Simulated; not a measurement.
# Calculated records

```cif
data_klib2
_symmetry_space_group_name_H-M 'P-6m2'
_symmetry_Int_Tables_number 187
_cell_length_a 4.7980
_cell_length_b 4.7980
_cell_length_c 3.1648
_cell_angle_alpha 90.000
_cell_angle_beta 90.000
_cell_angle_gamma 120.000
_cell_volume 63.09
loop_
_atom_site_label
_atom_site_type_symbol
_atom_site_symmetry_multiplicity
_atom_site_Wyckoff_symbol
_atom_site_fract_x
_atom_site_fract_y
_atom_site_fract_z
_atom_site_occupancy
Li1 Li 1 c 0.33333 0.66667 0.00000 1
K1 K 1 f 0.66667 0.33333 0.50000 1
B1 B 1 a 0.00000 0.00000 0.00000 1
B2 B 1 b 0.00000 0.00000 0.50000 1
_calc_subject 'KLiB2 (built on the sites of a database entry of LiB): phonons and vibrational spectra'
_calc_method 'DFT PBE+D3(BJ), scalar-relativistic, plane waves, PAW'
_calc_program 'unnamed code'
_calc_settings_of_one_run 'cutoff 420 eV, 10×10×12 k-mesh, 2×2×4 q-mesh, Methfessel-Paxton occupations, smearing width 0.15 eV'
_calc_cost '5 runs, 3.5 min in all on 8 threads of Arm Neoverse V2, shared host (the runs of this entry)'
_calc_notes 'The structure was built from a prototype and need not be the compound’s stable phase. The program’s warnings: eigensolver not converged, phonon interpolation lacks quadrupole term and vibrations at or below zero. With no gap, or one that is small against the smearing, the frequencies hang on the k mesh and the smearing, most of all near Kohn anomalies. A phonon run warned that its eigensolver left some bands unconverged in a pass. In the phonons the program treats the change of the C6 weights of the dispersion term with coordination only in part. The starting cell was built on a prototype and not taken from a measurement, so the phase need not exist. These are harmonic frequencies at zero temperature: anharmonic shifts, linewidths and thermal expansion are left out.'
_calc_space_group_after_relaxation_within_0p01_a 'P-6m2'
_calc_volume_per_atom '15.8 Å³'
_calc_electronic_character 'no gap on this mesh'
_calc_highest_optical_mode_at_the_zone_centre_no_lo_to_term '1275 cm⁻¹'
_calc_lowest_optical_zone_centre_mode '-70.6 cm⁻¹'
_calc_lowest_mode_on_the_q_mesh_acoustic_modes_at_gamma_apart '-98.6 cm⁻¹'
_calc_highest_frequency_on_the_path_or_at_a_solved_wavevector '1350 cm⁻¹'
_calc_imaginary_modes_on_the_2x2x4_q_mesh 'yes'
```

[Logs are printed without paths, hosts, clocks, repeated set-up lines and the standing remarks that a program may print on its own settings, such as how far it seeks lower states.]

[Hosts, paths, dates, database ids (printed as entryN), source tags and the programs' standing remarks are cut or masked in the printed files.]
